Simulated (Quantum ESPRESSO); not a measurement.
# Band extrema and thermoelectric coefficients of GeBr2 (invented, CdI2 type), part 3 of 7

Aim: where do the bands of GeBr2 (invented, CdI2 type) have their extrema, how heavy are electrons and holes, and what Seebeck coefficient follows?

Quantum ESPRESSO 7.5; DFT LDA, scalar-relativistic, plane waves, PseudoDojo norm-conserving pseudopotentials.

So far, gap on the ground-state mesh (eV): step 2 (a first look on a coarse mesh) 1.89; step 3 (relaxation) 1.85. The relaxed cell has a = 3.916, c = 6.113 Å (conventional setting).

## (4) Ground state

The self-consistent density of the unstrained cell, on which its band runs build.

File scf.in:

```
&CONTROL
  calculation = 'scf'
  prefix      = 'x'
  outdir      = './tmp'
  pseudo_dir  = './pseudo'
  tprnfor     = .true.
  tstress     = .true.
/
&SYSTEM
  ibrav       = 0
  nat         = 3
  ntyp        = 2
  ecutwfc     = 78.0
  occupations = 'fixed'
  nbnd        = 16
/
&ELECTRONS
  conv_thr         = 1.0d-12
  mixing_beta      = 0.7
  electron_maxstep = 100
/
ATOMIC_SPECIES
 Ge     72.6300  Ge.upf
 Br     79.9040  Br.upf
CELL_PARAMETERS angstrom
     3.915731588    0.000000000    0.000000000
    -1.957865794    3.391123029    0.000000000
     0.000000000    0.000000000    6.112872137
ATOMIC_POSITIONS crystal
 Ge     0.000000000   0.000000000   0.000000000
 Br     0.333333333   0.666666667   0.261460147
 Br     0.666666667   0.333333333   0.738539853
K_POINTS automatic
 9 9 4 0 0 0
```

Run with:

```console
> OMP_NUM_THREADS=1 mpirun -n 4 pw.x -nk 4 -in scf.in > scf.out
```

Output:

```text
[banner, memory and clock lines left out]
Program PWSCF v.7.5

     Message from routine setup:
     using ibrav=0 with symmetry is DISCOURAGED, use correct ibrav instead

     G-vector sticks info

     bravais-lattice index     =            0
     lattice parameter (alat)  =       7.3997  a.u.
     unit-cell volume          =     547.7702 (a.u.)^3
     number of atoms/cell      =            3
     number of atomic types    =            2
     number of electrons       =        28.00
     number of Kohn-Sham states=           16
     kinetic-energy cutoff     =      78.0000  Ry
     charge density cutoff     =     312.0000  Ry
     scf convergence threshold =      1.0E-12
     mixing beta               =       0.7000
     number of iterations used =            8  plain     mixing
     Exchange-correlation= SLA  PW   NOGX NOGC
                           (   1   4   0   0   0   0   0)

     celldm(1)=   7.399660  celldm(2)=   0.000000  celldm(3)=   0.000000
     celldm(4)=   0.000000  celldm(5)=   0.000000  celldm(6)=   0.000000

     crystal axes: (cart. coord. in units of alat)
               a(1) = (   1.000000   0.000000   0.000000 )
               a(2) = (  -0.500000   0.866025   0.000000 )
               a(3) = (   0.000000   0.000000   1.561106 )

     reciprocal axes: (cart. coord. in units 2 pi/alat)
               b(1) = (  1.000000  0.577350 -0.000000 )
               b(2) = (  0.000000  1.154701  0.000000 )
               b(3) = (  0.000000 -0.000000  0.640571 )

     PseudoPot. # 1 for Ge read from file:
     ./pseudo/Ge.upf
     Pseudo is Norm-conserving + core correction, Zval = 14.0
     Using radial grid of 1524 points,  6 beta functions with:
                l(1) =   0
                l(2) =   0
                l(3) =   1
                l(4) =   1
                l(5) =   2
                l(6) =   2

     PseudoPot. # 2 for Br read from file:
     ./pseudo/Br.upf
     Pseudo is Norm-conserving + core correction, Zval =  7.0
     Using radial grid of 1084 points,  6 beta functions with:
                l(1) =   0
                l(2) =   0
                l(3) =   1
                l(4) =   1
                l(5) =   2
                l(6) =   2

     atomic species   valence    mass     pseudopotential
     Ge               14.00    72.63000     Ge( 1.00)
     Br                7.00    79.90400     Br( 1.00)

     12 Sym. Ops., with inversion, found

   Cartesian axes

     site n.     atom                  positions (alat units)
         1        Ge     tau(   1) = (   0.0000000   0.0000000   0.0000000  )
         2        Br     tau(   2) = (  -0.0000000   0.5773503   0.4081670  )
         3        Br     tau(   3) = (   0.5000000   0.2886751   1.1529390  )

     number of k points=    43
                       cart. coord. in units 2pi/alat
        k(    1) = (   0.0000000   0.0000000   0.0000000), wk =   0.0061728
        k(    2) = (   0.0000000   0.0000000   0.1601429), wk =   0.0123457
        k(    3) = (   0.0000000   0.0000000  -0.3202857), wk =   0.0061728
        k(    4) = (   0.0000000   0.1283001   0.0000000), wk =   0.0370370
        k(    5) = (   0.0000000   0.1283001   0.1601429), wk =   0.0370370
        k(    6) = (   0.0000000   0.1283001  -0.3202857), wk =   0.0370370
        k(    7) = (   0.0000000   0.2566001   0.0000000), wk =   0.0370370
        k(    8) = (   0.0000000   0.2566001   0.1601429), wk =   0.0370370
        k(    9) = (   0.0000000   0.2566001  -0.3202857), wk =   0.0370370
        k(   10) = (   0.0000000   0.3849002   0.0000000), wk =   0.0370370
        k(   11) = (   0.0000000   0.3849002   0.1601429), wk =   0.0370370
        k(   12) = (   0.0000000   0.3849002  -0.3202857), wk =   0.0370370
        k(   13) = (   0.0000000   0.5132002   0.0000000), wk =   0.0370370
        k(   14) = (   0.0000000   0.5132002   0.1601429), wk =   0.0370370
        k(   15) = (   0.0000000   0.5132002  -0.3202857), wk =   0.0370370
        k(   16) = (   0.1111111   0.1924501   0.0000000), wk =   0.0370370
[...]
k(   36) = (   0.3333333   0.5773503  -0.3202857), wk =   0.0123457
        k(   37) = (   0.0000000   0.1283001  -0.1601429), wk =   0.0370370
        k(   38) = (   0.0000000   0.2566001  -0.1601429), wk =   0.0370370
        k(   39) = (   0.0000000   0.3849002  -0.1601429), wk =   0.0370370
        k(   40) = (   0.0000000   0.5132002  -0.1601429), wk =   0.0370370
        k(   41) = (  -0.1111111   0.3207501  -0.1601429), wk =   0.0740741
        k(   42) = (  -0.1111111   0.4490502  -0.1601429), wk =   0.0740741
        k(   43) = (  -0.2222222   0.5132002  -0.1601429), wk =   0.0740741

     Dense  grid:    50921 G-vectors     FFT dimensions: (  45,  45,  72)

     Initial potential from superposition of free atoms

     starting charge      27.9993, renormalised to      28.0000
     Starting wfcs are   17 randomized atomic wfcs

     per-process dynamical memory:    50.2 Mb

     Self-consistent Calculation

     iteration #  1     ecut=    78.00 Ry     beta= 0.70
     Davidson diagonalization with overlap
     ethr =  1.00E-02,  avg # of iterations =  2.3

     Threshold (ethr) on eigenvalues was too large:
     Diagonalizing with lowered threshold

     Davidson diagonalization with overlap
     ethr =  1.85E-04,  avg # of iterations =  3.7

     total energy              =    -241.70181720 Ry
     estimated scf accuracy    <       0.04173584 Ry

     iteration #  2     ecut=    78.00 Ry     beta= 0.70
     Davidson diagonalization with overlap
     ethr =  1.49E-04,  avg # of iterations =  3.0

     total energy              =    -241.70819211 Ry
     estimated scf accuracy    <       0.05561340 Ry

     iteration #  3     ecut=    78.00 Ry     beta= 0.70
     Davidson diagonalization with overlap
     ethr =  1.49E-04,  avg # of iterations =  2.1

     total energy              =    -241.72002681 Ry
     estimated scf accuracy    <       0.00090729 Ry

     iteration #  4     ecut=    78.00 Ry     beta= 0.70
     Davidson diagonalization with overlap
     ethr =  3.24E-06,  avg # of iterations =  4.1

     total energy              =    -241.72025919 Ry
     estimated scf accuracy    <       0.00008898 Ry

     iteration #  5     ecut=    78.00 Ry     beta= 0.70
     Davidson diagonalization with overlap
     ethr =  3.18E-07,  avg # of iterations =  2.4

     total energy              =    -241.72027093 Ry
     estimated scf accuracy    <       0.00000178 Ry

     iteration #  6     ecut=    78.00 Ry     beta= 0.70
     Davidson diagonalization with overlap
     ethr =  6.34E-09,  avg # of iterations =  4.0

     total energy              =    -241.72027187 Ry
     estimated scf accuracy    <       0.00000005 Ry

     iteration #  7     ecut=    78.00 Ry     beta= 0.70
     Davidson diagonalization with overlap
     ethr =  1.88E-10,  avg # of iterations =  2.2

     total energy              =    -241.72027189 Ry
     estimated scf accuracy    <          4.9E-09 Ry

     iteration #  8     ecut=    78.00 Ry     beta= 0.70
     Davidson diagonalization with overlap
     ethr =  1.74E-11,  avg # of iterations =  3.0

     total energy              =    -241.72027189 Ry
     estimated scf accuracy    <          6.4E-10 Ry

     iteration #  9     ecut=    78.00 Ry     beta= 0.70
     Davidson diagonalization with overlap
     ethr =  2.28E-12,  avg # of iterations =  2.8

     total energy              =    -241.72027189 Ry
     estimated scf accuracy    <          2.5E-10 Ry

     iteration # 10     ecut=    78.00 Ry     beta= 0.70
     Davidson diagonalization with overlap
     ethr =  8.87E-13,  avg # of iterations =  2.0

     total energy              =    -241.72027189 Ry
     estimated scf accuracy    <          7.2E-12 Ry

     iteration # 11     ecut=    78.00 Ry     beta= 0.70
     Davidson diagonalization with overlap
     ethr =  1.00E-13,  avg # of iterations =  2.3

     total energy              =    -241.72027189 Ry
     estimated scf accuracy    <          1.7E-12 Ry

     iteration # 12     ecut=    78.00 Ry     beta= 0.70
     Davidson diagonalization with overlap
     ethr =  1.00E-13,  avg # of iterations =  1.0

     End of self-consistent calculation

          k = 0.0000 0.0000 0.0000 (  6381 PWs)   bands (ev):

   -19.5625 -19.5625 -19.5598 -19.5573 -19.5573 -10.5859  -9.7099  -2.7247
     2.9560   2.9560   2.9745   2.9745   3.2542   3.2829   6.9020   8.0820

          k = 0.0000 0.0000 0.1601 (  6368 PWs)   bands (ev):

   -19.5625 -19.5625 -19.5598 -19.5573 -19.5573 -10.4971  -9.8342  -2.5422
     2.2378   2.8677   2.8677   3.0836   3.0836   4.2457   6.7427   7.9758

          k = 0.0000 0.0000-0.3203 (  6416 PWs)   bands (ev):

   -19.5625 -19.5625 -19.5598 -19.5573 -19.5573 -10.3558 -10.0099  -2.3409
     1.7438   2.8326   2.8326   3.1398   3.1398   4.7003   6.5534   7.8743

          k = 0.0000 0.1283 0.0000 (  6378 PWs)   bands (ev):

   -19.5630 -19.5618 -19.5594 -19.5577 -19.5573 -10.5166  -9.6813  -2.7171
     1.9227   2.5115   2.5793   3.1852   3.3481   4.1333   7.2768   7.7945

          k = 0.0000 0.1283 0.1601 (  6394 PWs)   bands (ev):

   -19.5630 -19.5618 -19.5594 -19.5577 -19.5573 -10.4308  -9.7988  -2.5747
     1.9343   2.4993   2.7074   2.8813   3.0337   4.3922   7.2457   7.9186

          k = 0.0000 0.1283-0.3203 (  6380 PWs)   bands (ev):

   -19.5630 -19.5618 -19.5594 -19.5577 -19.5573 -10.2935  -9.9674  -2.4124
     1.7556   2.4307   2.6706   2.7586   3.0961   4.6294   7.0668   8.0660

          k = 0.0000 0.2566 0.0000 (  6378 PWs)   bands (ev):

   -19.5647 -19.5603 -19.5590 -19.5578 -19.5570 -10.3259  -9.6136  -2.7487
     0.9878   1.7714   2.1490   3.2196   3.2222   4.4811   7.3231   8.3151

          k = 0.0000 0.2566 0.1601 (  6380 PWs)   bands (ev):

   -19.5648 -19.5603 -19.5590 -19.5578 -19.5570 -10.2505  -9.7101  -2.7159
     1.4378   1.7178   2.2793   2.7151   3.0231   4.1265   7.8123   8.5565

          k = 0.0000 0.2566-0.3203 (  6376 PWs)   bands (ev):

[...]
k = 0.0000 0.3849 0.0000 (  6364 PWs)   bands (ev):

[...]
k = 0.0000 0.3849 0.1601 (  6385 PWs)   bands (ev):

[...]
k = 0.0000 0.3849-0.3203 (  6366 PWs)   bands (ev):

[...]
k = 0.0000 0.5132 0.0000 (  6378 PWs)   bands (ev):

[...]
k = 0.0000 0.5132 0.1601 (  6354 PWs)   bands (ev):

[...]
k = 0.0000 0.5132-0.3203 (  6358 PWs)   bands (ev):

[...]
k = 0.1111 0.1925 0.0000 (  6399 PWs)   bands (ev):

[...]
k = 0.1111 0.1925 0.1601 (  6390 PWs)   bands (ev):

[...]
k = 0.1111 0.1925-0.3203 (  6362 PWs)   bands (ev):

[...]
k = 0.1111 0.3208 0.0000 (  6380 PWs)   bands (ev):

[...]
k = 0.1111 0.3208 0.1601 (  6374 PWs)   bands (ev):

[...]
k = 0.1111 0.3208-0.3203 (  6382 PWs)   bands (ev):

[...]
k = 0.1111 0.4491 0.0000 (  6370 PWs)   bands (ev):

[...]
k = 0.1111 0.4491 0.1601 (  6371 PWs)   bands (ev):

[...]
k = 0.1111 0.4491-0.3203 (  6380 PWs)   bands (ev):

[...]
k = 0.1111 0.5774 0.0000 (  6370 PWs)   bands (ev):

[...]
k = 0.1111 0.5774 0.1601 (  6344 PWs)   bands (ev):

[...]
k = 0.1111 0.5774-0.3203 (  6358 PWs)   bands (ev):

[...]
k = 0.2222 0.3849 0.0000 (  6362 PWs)   bands (ev):

[...]
k = 0.2222 0.3849 0.1601 (  6364 PWs)   bands (ev):

[...]
k = 0.2222 0.3849-0.3203 (  6386 PWs)   bands (ev):

[...]
k = 0.2222 0.5132 0.0000 (  6349 PWs)   bands (ev):

[...]
k = 0.2222 0.5132 0.1601 (  6359 PWs)   bands (ev):

[...]
k = 0.2222 0.5132-0.3203 (  6360 PWs)   bands (ev):

[...]
k = 0.3333 0.5774 0.0000 (  6330 PWs)   bands (ev):

[...]
k = 0.3333 0.5774 0.1601 (  6345 PWs)   bands (ev):

[...]
k = 0.3333 0.5774-0.3203 (  6348 PWs)   bands (ev):

[...]
k = 0.0000 0.1283-0.1601 (  6394 PWs)   bands (ev):

[...]
k = 0.0000 0.2566-0.1601 (  6380 PWs)   bands (ev):

[...]
k = 0.0000 0.3849-0.1601 (  6385 PWs)   bands (ev):

[...]
k = 0.0000 0.5132-0.1601 (  6354 PWs)   bands (ev):

   -19.5686 -19.5604 -19.5595 -19.5552 -19.5545  -9.8011  -9.6041  -3.0980
    -0.0490   1.3655   1.6990   2.8403   2.9277   3.8042   7.6206   8.7115

          k =-0.1111 0.3208-0.1601 (  6374 PWs)   bands (ev):

   -19.5656 -19.5604 -19.5591 -19.5576 -19.5559 -10.0922  -9.6525  -2.7913
     0.5532   1.5077   1.8820   2.7174   3.1766   4.5234   7.5880   8.4119

          k =-0.1111 0.4491-0.1601 (  6371 PWs)   bands (ev):

   -19.5673 -19.5602 -19.5597 -19.5562 -19.5548  -9.8621  -9.5990  -3.0101
     0.0796   1.3575   1.5299   2.5835   3.0322   4.2538   7.7143   8.6454

          k =-0.2222 0.5132-0.1601 (  6359 PWs)   bands (ev):

   -19.5662 -19.5618 -19.5587 -19.5564 -19.5551  -9.7184  -9.5839  -3.1217
     0.2171   0.8594   1.2626   2.3434   2.8614   4.2945   8.1670   8.7456

     highest occupied, lowest unoccupied level (ev):     4.7003    6.5534

!    total energy              =    -241.72027189 Ry
     estimated scf accuracy    <          1.1E-13 Ry

     The total energy is the sum of the following terms:
     one-electron contribution =    -127.48071623 Ry
     hartree contribution      =      77.65143978 Ry
     xc contribution           =     -63.51116989 Ry
     ewald contribution        =    -128.37982555 Ry

     convergence has been achieved in  12 iterations

     Forces acting on atoms (cartesian axes, Ry/au):

     atom    1 type  1   force =     0.00000000   -0.00000000    0.00000000
     atom    2 type  2   force =    -0.00000000   -0.00000000   -0.00000270
     atom    3 type  2   force =     0.00000000    0.00000000    0.00000270

     Total force =     0.000004     Total SCF correction =     0.000001
     SCF correction compared to forces is large: reduce conv_thr to get better values

     Computing stress (Cartesian axis) and pressure

          total   stress  (Ry/bohr**3)                   (kbar)     P=        0.35
   0.00000360   0.00000000   0.00000000            0.53        0.00        0.00
   0.00000000   0.00000360   0.00000000            0.00        0.53        0.00
   0.00000000   0.00000000   0.00000004            0.00        0.00        0.01

     XML data file, charge density, pseudopotentials, collected wavefunctions
```

Elapsed: 24 s, on 4 MPI ranks of Arm Neoverse V2, shared host; peak memory 0.11 GiB.

At this level the gap is 1.85 eV on the k-mesh of the self-consistent run, which can miss the band edges.

(Continued in part 4 of 7.)

[Launcher and loader lines and one remark on files are left out of these logs.]

[Logs are printed without paths, hosts, clocks, repeated set-up lines and the standing remarks that a program may print on its own settings, such as how far it seeks lower states.]

[Hosts, paths, dates, database ids (printed as entryN), source tags and the programs' standing remarks are cut or masked in the printed files.]
